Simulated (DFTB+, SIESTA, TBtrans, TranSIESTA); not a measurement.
## Green-function transport: 1,8-octanediamine between two C chains

Which level of theory is enough for the transmission of 1,8-octanediamine between two C chains? The current runs along the third cell vector; the first and last atoms are layers of the leads.

Calculated with SIESTA 5.4.2, TranSIESTA 5.4.2, TBtrans 5.4.2, DFTB+ 25.1 with libNEGF and DFTB+ 25.1; PBE, numerical atomic orbitals (DZP), PseudoDojo norm-conserving files converted to PSML; other levels are named step by step, in the first sound run; inputs show where later runs differ.

## (1) Starting point

The cell holds 46 atoms: 24 C, 20 H and 2 N. Its edges and angles: a = 11.547 Å, b = 10.532 Å, c = 31.682 Å, α = 90.0°, β = 90.0°, γ = 90.0°. Regions: left electrode layer, 6 atoms (6 C); scattering region, 34 atoms (12 C, 20 H and 2 N); right electrode layer, 6 atoms (6 C). Vacuum lies along a and b. The structure's axis is c.

Coordinates:

```xyz
46
Lattice="11.5467 0.0000 0.0000 0.0000 10.5316 0.0000 0.0000 0.0000 31.6822" Properties=species:S:1:pos:R:3
C     5.7734    5.2658    0.6400
C     5.7734    5.2658    1.9200
C     5.7734    5.2658    3.2000
C     5.7734    5.2658    4.4800
C     5.7734    5.2658    5.7600
C     5.7734    5.2658    7.0400
C     5.7734    5.2658    8.3200
C     5.7734    5.2658    9.6000
H     4.1333    5.5141   10.1116
H     5.1063    6.8084   10.3026
N     4.9649    5.8439   10.6001
H     3.5900    3.9875   11.9284
C     4.7336    5.8120   12.0405
H     5.2988    3.7347   12.2693
H     3.8918    6.4679   12.2875
C     4.4425    4.3824   12.4962
H     5.6234    6.2037   12.5420
C     4.1050    4.2791   13.9870
H     3.7855    3.2500   14.1935
H     3.2500    4.9268   14.2162
H     6.1496    4.0169   14.6360
H     5.5654    5.6782   14.7634
C     5.2800    4.6296   14.9026
C     4.9236    4.4002   16.3732
H     4.6423    3.3508   16.5240
H     4.0519    5.0104   16.6390
H     6.9669    4.1421   17.0252
H     6.3773    5.8019   17.1406
C     6.0954    4.7526   17.2912
C     5.7391    4.5240   18.7616
H     5.4552    3.4743   18.9092
H     4.8662    5.1345   19.0252
H     7.7837    4.2619   19.4280
H     7.1935    5.9265   19.5378
C     6.9116    4.8772   19.6752
N     6.5483    4.6619   21.0708
H     6.3126    3.6811   21.2169
H     7.3556    4.8525   21.6631
C     5.7734    5.2658   22.0822
C     5.7734    5.2658   23.3622
C     5.7734    5.2658   24.6422
C     5.7734    5.2658   25.9222
C     5.7734    5.2658   27.2022
C     5.7734    5.2658   28.4822
C     5.7734    5.2658   29.7622
C     5.7734    5.2658   31.0422
```

## (2) The electrode

The half-infinite leads enter through self-energies, which come from the Hamiltonian of one bulk principal layer. This run also gives the lead's Fermi level, to which the junction is matched.

ELEC.fdf

```
SystemLabel ELEC
NumberOfAtoms 6
NumberOfSpecies 3
%block ChemicalSpeciesLabel
  1 6 C
  2 1 H
  3 7 N
%endblock ChemicalSpeciesLabel
LatticeConstant 1.0 Ang
%block LatticeVectors
  11.546740 0.000000 0.000000
  0.000000 10.531565 0.000000
  0.000000 0.000000 7.680000
%endblock LatticeVectors
AtomicCoordinatesFormat Ang
%block AtomicCoordinatesAndAtomicSpecies
  5.773370 5.265783 0.640000 1
  5.773370 5.265783 1.920000 1
  5.773370 5.265783 3.200000 1
  5.773370 5.265783 4.480000 1
  5.773370 5.265783 5.760000 1
  5.773370 5.265783 7.040000 1
%endblock AtomicCoordinatesAndAtomicSpecies
XC.Functional GGA
XC.Authors PBE
PAO.BasisSize DZP
PAO.EnergyShift 0.01 Ry
PAO.SplitNorm 0.15
Mesh.Cutoff 300 Ry
ElectronicTemperature 300 K
Spin non-polarized
MaxSCFIterations 200
SCF.MustConverge true
SCF.DM.Tolerance 0.0001
SCF.H.Tolerance 0.001 eV
SCF.Mixer.Method Pulay
SCF.Mixer.Weight 0.1
SCF.Mixer.History 10
WriteMullikenPop 1
%block kgrid.MonkhorstPack
  1 0 0 0.0
  0 1 0 0.0
  0 0 40 0.0
%endblock kgrid.MonkhorstPack
Diag.ParallelOverK true
TS.HS.Save true
```

Started as:

```bash
> OMP_NUM_THREADS=1 siesta ELEC.fdf > dzp.lead.out
```

Output:

```text
[set-up: chosen lines alone; mixer, timer, moment and ruler lines and repeats of a warning are left out throughout]
                           *  WELCOME TO SIESTA  *
reinit: Reading from file ELEC.fdf
reinit: System Label: ELEC
%block PAO.Basis                 # Define Basis set
# WARNING: This information might be incomplete!
C                     2                    # Species label, number of l-shells
 n=2   0   2                         # n, l, Nzeta
   4.484      3.048
   1.000      1.000
 n=2   1   2 P   1                   # n, l, Nzeta, Polarization, NzetaPol
   5.436      3.692
   1.000      1.000
H                     1                    # Species label, number of l-shells
 n=1   0   2 P   1                   # n, l, Nzeta, Polarization, NzetaPol
   5.233      3.529
   1.000      1.000
N                     2                    # Species label, number of l-shells
 n=2   0   2                         # n, l, Nzeta
   3.944      2.617
   1.000      1.000
 n=2   1   2 P   1                   # n, l, Nzeta, Polarization, NzetaPol
   4.781      3.167
   1.000      1.000
%endblock PAO.Basis
siesta: System type = chain
initatomlists: Number of atoms, orbitals, and projectors:      6    78    48
redata: Spin configuration                          = none
redata: Mesh Cutoff                                 =   300.0000 Ry
redata: Max. number of SCF Iter                     =      200
Total number of electrons:    24.000000
siesta: k-grid: Number of k-points = 21
Attempting to read DM from file... Failed...
InitMesh: MESH = 128 x 120 x 90 = 1382400
InitMesh: Mesh cutoff (required, used) =   300.000   339.628 Ry
[...]
iscf     Eharris(eV)        E_KS(eV)     FreeEng(eV)     dDmax    Ef(eV) dHmax(eV)
   scf:    1     -981.217978     -973.692940     -973.696626  1.930651 -6.345012  3.841826
   scf:    2     -973.998083     -973.847568     -973.851252  0.010754 -6.100620  3.265150
   scf:    3     -974.535167     -974.262897     -974.266577  0.067545 -4.753617  0.082620
   scf:    4     -974.116681     -974.200865     -974.204548  0.031191 -5.412263  1.290482
   scf:    5     -974.304582     -974.263324     -974.267005  0.028326 -4.830608  0.020299
mix: Pulay -- inversion failed, > SVD [rank/size] 2 / 4
   scf:    6     -974.263345     -974.263337     -974.267018  0.000472 -4.820947  0.000450
   scf:    7     -974.263337     -974.263337     -974.267018  0.000014 -4.820990  0.000466
SCF Convergence by DM+H criterion
max |DM_out - DM_in|         :     0.0000138583
max |H_out - H_in|      (eV) :     0.0004659125
SCF cycle converged after 7 iterations
[...]
siesta: E_KS(eV) =             -974.2633
[...]
Max    0.000000    constrained
[...]
siesta: Final energy (eV):
siesta:  Band Struct. =    -314.263028
siesta:       Kinetic =     656.701031
siesta:       Hartree =    1494.563093
siesta:         Edftu =       0.000000
siesta:       Eso     =       0.000000
siesta:    Ext. field =       0.000000
siesta:         Exch. =    -314.770978
siesta:         Corr. =     -28.551306
siesta:     Bulk bias =       0.000000
siesta:   Exch.-corr. =    -343.322284
siesta:  Ion-electron =   -3586.532048
siesta:       Ion-ion =     804.326871
siesta:       Ekinion =       0.000000
siesta: D3 dispersion =       0.000000
siesta:         Total =    -974.263337
siesta:         Fermi =      -4.820990
[...]
WARNING: BASIS_ENTHALPY and BASIS_HARRIS_ENTHALPY files are deprecated. They will be removed in future releases.
[...]
Mulliken Atomic Populations:
Atom #   charge [q] valence [e]  Species
     1    -0.000000    4.000000  C
     2     0.000000    4.000000  C
     3    -0.000000    4.000000  C
     4     0.000000    4.000000  C
     5    -0.000000    4.000000  C
     6     0.000000    4.000000  C
--------------------
 Total     0.000000
[...]
InitMesh               1       0.029       0.029     0.25
[...]
Job completed
Job completed
```

Run time: 12 s. Hardware: 1 MPI rank of Intel Xeon Platinum 8559C (Emerald Rapids), shared host; peak memory 0.35 GiB.

Numbers from this step:

* free energy: -974.2670 eV
* Fermi energy: -4.821 eV
* orbitals: 78
* largest coupling past the next principal layer: 0 eV

SIESTA lists orbital radii in bohr. The longest on the lead's atoms, 5.44 bohr, is 2.88 Å, so two such orbitals overlap up to 5.75 Å; the nearest atoms of layers two apart are 8.96 Å apart. The projectors of the pseudopotentials let the Hamiltonian reach a little farther than the overlap.

A principal layer may touch only the next one. The stored Hamiltonian has no element past the next layer.

## (3) Self-consistent junction, 0 V, case PBE, DZP

This step: PBE, numerical atomic orbitals (DZP), PseudoDojo norm-conserving files converted to PSML; open system by non-equilibrium Green functions (TranSIESTA 5.4.2).

Now the junction itself. A periodic cycle gives a start, then the density is found from Green functions with open boundaries, summed on a complex contour that starts below the deepest valence shell.

DEV.fdf

```
SystemLabel DEV
NumberOfAtoms 46
NumberOfSpecies 3
%block ChemicalSpeciesLabel
  1 6 C
  2 1 H
  3 7 N
%endblock ChemicalSpeciesLabel
LatticeConstant 1.0 Ang
%block LatticeVectors
  11.546740 0.000000 0.000000
  0.000000 10.531565 0.000000
  0.000000 0.000000 31.682234
%endblock LatticeVectors
AtomicCoordinatesFormat Ang
%block AtomicCoordinatesAndAtomicSpecies
  5.773370 5.265783 0.640000 1
  5.773370 5.265783 1.920000 1
  5.773370 5.265783 3.200000 1
  5.773370 5.265783 4.480000 1
  5.773370 5.265783 5.760000 1
  5.773370 5.265783 7.040000 1
  5.773370 5.265783 8.320000 1
  5.773370 5.265783 9.600000 1
  4.133329 5.514119 10.111579 2
  5.106319 6.808426 10.302551 2
  4.964891 5.843937 10.600100 3
  3.589969 3.987494 11.928417 2
  4.733569 5.811957 12.040466 1
  5.298780 3.734746 12.269277 2
  3.891802 6.467901 12.287479 2
  4.442501 4.382441 12.496191 1
  5.623424 6.203731 12.542006 2
  4.104979 4.279095 13.986961 1
  3.785479 3.250000 14.193547 2
  3.250000 4.926764 14.216217 2
  6.149570 4.016872 14.636005 2
  5.565402 5.678225 14.763414 2
  5.280016 4.629606 14.902559 1
  4.923607 4.400167 16.373185 1
  4.642268 3.350850 16.524037 2
  4.051856 5.010425 16.638991 2
  6.966861 4.142072 17.025184 2
  6.377301 5.801851 17.140590 2
  6.095373 4.752628 17.291191 1
  5.739127 4.523974 18.761637 1
  5.455188 3.474262 18.909168 2
  4.866151 5.134484 19.025235 2
  7.783663 4.261913 19.427980 2
  7.193546 5.926535 19.537834 2
  6.911556 4.877167 19.675184 1
  6.548309 4.661925 21.070836 3
  6.312583 3.681104 21.216851 2
  7.355566 4.852476 21.663080 2
  5.773370 5.265783 22.082234 1
  5.773370 5.265783 23.362234 1
  5.773370 5.265783 24.642234 1
  5.773370 5.265783 25.922234 1
  5.773370 5.265783 27.202234 1
  5.773370 5.265783 28.482234 1
  5.773370 5.265783 29.762234 1
  5.773370 5.265783 31.042234 1
%endblock AtomicCoordinatesAndAtomicSpecies
XC.Functional GGA
XC.Authors PBE
PAO.BasisSize DZP
PAO.EnergyShift 0.01 Ry
PAO.SplitNorm 0.15
Mesh.Cutoff 300 Ry
ElectronicTemperature 300 K
Spin non-polarized
MaxSCFIterations 200
SCF.MustConverge true
SCF.DM.Tolerance 0.002
SCF.H.Tolerance 0.03 eV
TS.SCF.DM.Tolerance 0.0001
TS.SCF.H.Tolerance 2.205e-04 Ry
SCF.Mixer.Method Pulay
SCF.Mixer.Weight 0.1
SCF.Mixer.History 10
WriteMullikenPop 1
%block kgrid.MonkhorstPack
  1 0 0 0.0
  0 1 0 0.0
  0 0 5 0.0
%endblock kgrid.MonkhorstPack
%block TS.Elecs
  Left
  Right
%endblock TS.Elecs
%block TS.Elec.Left
  HS ELEC.TSHS
  chemical-potential Left
  semi-inf-direction -A3
  electrode-position 1
  bulk true
  Eta 0.0001 eV
  Out-of-core true
  tbt.Out-of-core false
%endblock TS.Elec.Left
%block TS.Elec.Right
  HS ELEC.TSHS
  chemical-potential Right
  semi-inf-direction +A3
  electrode-position end -1
  bulk true
  Eta 0.0001 eV
  Out-of-core true
  tbt.Out-of-core false
%endblock TS.Elec.Right
%block TS.ChemPots
  Left
  Right
%endblock TS.ChemPots
%block TS.ChemPot.Left
  mu V/2
  contour.eq
    begin
      C-Left
      T-Left
    end
%endblock TS.ChemPot.Left
%block TS.Contour.C-Left
  part circle
  from -40.0 eV + V/2 to -10 kT + V/2
  points 25
  method g-legendre
%endblock TS.Contour.C-Left
%block TS.Contour.T-Left
  part tail
  from prev to inf
  points 10
  method g-fermi
%endblock TS.Contour.T-Left
%block TS.ChemPot.Right
  mu -V/2
  contour.eq
    begin
      C-Right
      T-Right
    end
%endblock TS.ChemPot.Right
%block TS.Contour.C-Right
  part circle
  from -40.0 eV - V/2 to -10 kT - V/2
  points 25
  method g-legendre
%endblock TS.Contour.C-Right
%block TS.Contour.T-Right
  part tail
  from prev to inf
  points 10
  method g-fermi
%endblock TS.Contour.T-Right
TS.Elecs.Neglect.Principal true
TS.Contours.Eq.Pole 2.5 eV
%block TS.Contours.nEq
  neq
%endblock TS.Contours.nEq
%block TS.Contour.nEq.neq
  part line
  from -|V|/2 - 5 kT to |V|/2 + 5 kT
  delta 0.02 eV
  method mid-rule
%endblock TS.Contour.nEq.neq
Diag.ParallelOverK true
SaveElectrostaticPotential true
DM.UseSaveDM true
SolutionMethod transiesta
TS.Voltage 0 eV
TS.SCF.dQ.Converge false
TS.Contours.nEq.Eta 0.005 eV
```

Started as:

```bash
> OMP_NUM_THREADS=1 siesta DEV.fdf > dzp.scf0.out
```

Output:

```text
[set-up: chosen lines alone; mixer, timer, moment and ruler lines and repeats of a warning are left out throughout]
                           *  WELCOME TO SIESTA  *
reinit: Reading from file DEV.fdf
reinit: System Label: DEV
# WARNING: This information might be incomplete!
siesta: System type = chain
initatomlists: Number of atoms, orbitals, and projectors:     46   438   308
redata: Spin configuration                          = none
redata: Mesh Cutoff                                 =   300.0000 Ry
redata: Max. number of SCF Iter                     =      200
Total number of electrons:   126.000000
siesta: k-grid: Number of k-points = 3
ts: Voltage                                         =    0.0000 Volts
ts: Electronic temperature                          =  300.000000 K
ts: Solution method                                 =    BTD
ts:           >> Electrodes <<
ts: >> Left
ts:   Semi-infinite direction for electrode         = negative wrt. E3
ts:   Chemical shift                                =    0.000000 eV
ts:   Electronic temperature                        =  300.000000 K
ts:   Bulk H, S in electrode region                 =    T
ts: >> Right
ts:   Semi-infinite direction for electrode         = positive wrt. E3
ts:   Chemical shift                                =    0.000000 eV
ts:   Electronic temperature                        =  300.000000 K
ts:   Bulk H, S in electrode region                 =    T
ts:            >> Residual contour <<
ts:    Number of poles                              =   16
ts:          >> Equilibrium contour <<
 Left principal cell is perfect!
 Right principal cell is perfect!
Attempting to read DM, EDM from TSDE file... Failed...
Attempting to read DM from file... Failed...
transiesta: Initialization run using siesta
InitMesh: MESH = 128 x 120 x 360 = 5529600
InitMesh: Mesh cutoff (required, used) =   300.000   339.628 Ry
[...]
iscf     Eharris(eV)        E_KS(eV)     FreeEng(eV)     dDmax    Ef(eV) dHmax(eV)
   scf:    1    -4767.846545    -4769.664988    -4769.667633  1.938615 -5.563969 11.893548
   scf:    2    -4783.897721    -4778.970348    -4778.970894  0.146375 -5.505578  5.312488
   scf:    3    -4783.603492    -4781.441706    -4781.442116  0.074067 -5.214295  4.207599
   scf:    4    -4786.404745    -4784.553045    -4784.553379  0.186861 -4.363378  1.616500
   scf:    5    -4785.001995    -4784.855192    -4784.855706  0.037580 -4.129473  0.503259
   scf:    6    -4784.870648    -4784.886346    -4784.886815  0.035190 -4.039364  0.687436
   scf:    7    -4784.929989    -4784.913152    -4784.913698  0.008417 -4.041619  0.284694
   scf:    8    -4784.919272    -4784.917590    -4784.918188  0.005765 -4.049434  0.075501
   scf:    9    -4784.918482    -4784.919157    -4784.919751  0.006456 -4.039810  0.153007
   scf:   10    -4784.921679    -4784.920527    -4784.921145  0.002093 -4.045123  0.079506
   scf:   11    -4784.921160    -4784.921073    -4784.921717  0.002755 -4.050042  0.021814
   scf:   12    -4784.921218    -4784.921150    -4784.921802  0.000854 -4.053014  0.015931
SCF Convergence by DM+H criterion
max |DM_out - DM_in|         :     0.0008544086
max |H_out - H_in|      (eV) :     0.0159305126
SCF cycle converged after 12 iterations
[...]
*  WELCOME TO TRANSIESTA  *
[...]
transiesta: Charge distribution, target =    126.00000
Total charge                  [Q]  :    126.00000
Device                        [D]  :     75.92086
Left                          [E1] :    22.61646
Left                 / device [C1] :     1.60446
Right                         [E2] :    22.61712
Right                / device [C2] :     1.60836
Other                         [O]  :      1.63274
Excess charge                [dQ]  : -2.27374E-13
ts-q:         D        E1        C1        E2        C2         dQ
ts-q:    76.736    22.616     1.654    22.617     1.654  0.909E+00
[...]
iscf     Eharris(eV)        E_KS(eV)     FreeEng(eV)     dDmax    Ef(eV) dHmax(eV)
ts-scf:    1    -6042.818552    -6032.073068    -6032.073068  0.577321 -4.053014  5.917611
ts-q:    75.661    22.616     1.319    22.617     1.322 -0.831E+00
ts-scf:    2    -5973.523842    -6007.804987    -6007.804987  0.659685 -4.053014  5.357213
ts-q:    76.146    22.616     1.607    22.617     1.606  0.225E+00
ts-scf:    3    -6040.371523    -6024.626605    -6024.626605  0.351739 -4.053014  1.369820
ts-q:    75.772    22.616     1.505    22.617     1.518 -0.339E+00
ts-scf:    4    -6005.128293    -6015.761682    -6015.761682  0.256824 -4.053014  2.721970
ts-q:    75.934    22.616     1.580    22.617     1.577 -0.430E-01
ts-scf:    5    -6025.429994    -6020.495857    -6020.495857  0.101561 -4.053014  0.729861
ts-q:    76.081    22.616     1.619    22.617     1.620  0.187E+00
ts-scf:    6    -6027.303364    -6023.808489    -6023.808489  0.099779 -4.053014  0.916012
ts-q:    75.814    22.616     1.547    22.617     1.552 -0.220E+00
ts-scf:    7    -6010.339299    -6017.594715    -6017.594715  0.180452 -4.053014  1.841777
ts-q:    75.923    22.616     1.587    22.617     1.590 -0.346E-01
ts-scf:    8    -6023.570692    -6020.493331    -6020.493331  0.057745 -4.053014  0.609016
ts-q:    75.932    22.616     1.587    22.617     1.589 -0.263E-01
ts-scf:    9    -6020.732098    -6020.606907    -6020.606907  0.005693 -4.053014  0.536000
ts-q:    75.989    22.616     1.600    22.617     1.602  0.567E-01
ts-scf:   10    -6023.138449    -6021.823019    -6021.823019  0.034816 -4.053014  0.033017
ts-q:    75.991    22.616     1.603    22.617     1.605  0.651E-01
ts-scf:   11    -6022.128645    -6021.970021    -6021.970021  0.003812 -4.053014  0.074364
ts-q:    75.980    22.616     1.601    22.617     1.603  0.514E-01
ts-scf:   12    -6021.572347    -6021.781091    -6021.781091  0.006295 -4.053014  0.017684
ts-q:    75.981    22.616     1.602    22.617     1.603  0.526E-01
ts-scf:   13    -6021.815293    -6021.797332    -6021.797332  0.000597 -4.053014  0.009755
ts-q:    75.982    22.616     1.601    22.617     1.603  0.531E-01
ts-scf:   14    -6021.801420    -6021.799044    -6021.799044  0.000548 -4.053014  0.004068
ts-q:    75.983    22.616     1.601    22.617     1.603  0.542E-01
ts-scf:   15    -6021.832256    -6021.814858    -6021.814858  0.000503 -4.053014  0.003469
ts-q:    75.983    22.616     1.601    22.617     1.603  0.538E-01
ts-scf:   16    -6021.802974    -6021.809207    -6021.809207  0.000184 -4.053014  0.000663
ts-q:    75.983    22.616     1.601    22.617     1.603  0.536E-01
ts-scf:   17    -6021.803259    -6021.806370    -6021.806370  0.000088 -4.053014  0.000658
SCF Convergence by DM+H criterion
max |DM_out - DM_in|         :     0.0000876821
max |H_out - H_in|      (eV) :     0.0006579706
     Q(TS) - Q(dev)          :     0.0536337261
SCF cycle converged after 17 iterations
[...]
siesta: E_KS(eV) =            -4786.6540
[...]
Max    4.047935    constrained
[...]
Max    4.047935    constrained
[...]
transiesta: Charge distribution, target =    126.00000
Total charge                  [Q]  :    126.05363
Device                        [D]  :     75.98275
Left                          [E1] :    22.61646
Left                 / device [C1] :     1.60134
Right                         [E2] :    22.61712
Right                / device [C2] :     1.60322
Other                         [O]  :      1.63274
Excess charge                [dQ]  :  5.36337E-02
[...]
siesta: Final energy (eV):
siesta:  Band Struct. =   -1790.384463
siesta:       Kinetic =    3360.441867
siesta:       Hartree =    8765.315961
siesta:         Edftu =       0.000000
siesta:       Eso     =       0.000000
siesta:    Ext. field =       0.000000
siesta:         Exch. =   -1604.538900
siesta:         Corr. =    -144.349081
siesta:     Bulk bias =       0.000000
siesta:   Exch.-corr. =   -1748.887982
siesta:  Ion-electron =  -20731.384264
siesta:       Ion-ion =    5567.860369
siesta:       Ekinion =       0.000000
siesta: D3 dispersion =       0.000000
siesta:         Total =   -4786.654049
ts:         E-dN  =       0.000000
ts:     Band Stru =   -1220.354681
ts:       Kinetic =    2062.443764
ts:      Ion-elec =  -20668.538482
ts:         Total =   -6021.806370
siesta:         Fermi =      -4.053014
[...]
WARNING: BASIS_ENTHALPY and BASIS_HARRIS_ENTHALPY files are deprecated. They will be removed in future releases.
[...]
dhscf: Vacuum level (max, mean) =    0.078512   -1.390987 eV
[...]
InitMesh               1       0.047       0.047     0.03
[...]
Job completed
Job completed
```

Elapsed: 2.9 min, on 1 MPI rank; peak memory 0.97 GiB.

This step gave:

- orbitals: 438
- excess charge of the open region: 0.0536 e

The open region is not held to a fixed charge; it ends 0.054 electron over neutrality, which can shift levels. The largest force on an atom between the electrode layers and over 3 Å from them is 3.6 eV/Å, so this geometry lies far from its minimum at this level.

(Continued in part 2 of 4.)

[Logs are printed without paths, hosts, clocks, repeated set-up lines and the standing remarks that a program may print on its own settings, such as how far it seeks lower states.]

[Hosts, paths, dates, database ids (printed as entryN), source tags and the programs' standing remarks are cut or masked in the printed files.]

[The hand estimate by Mott's formula is printed only where it lies within 25 % of the full integral.]
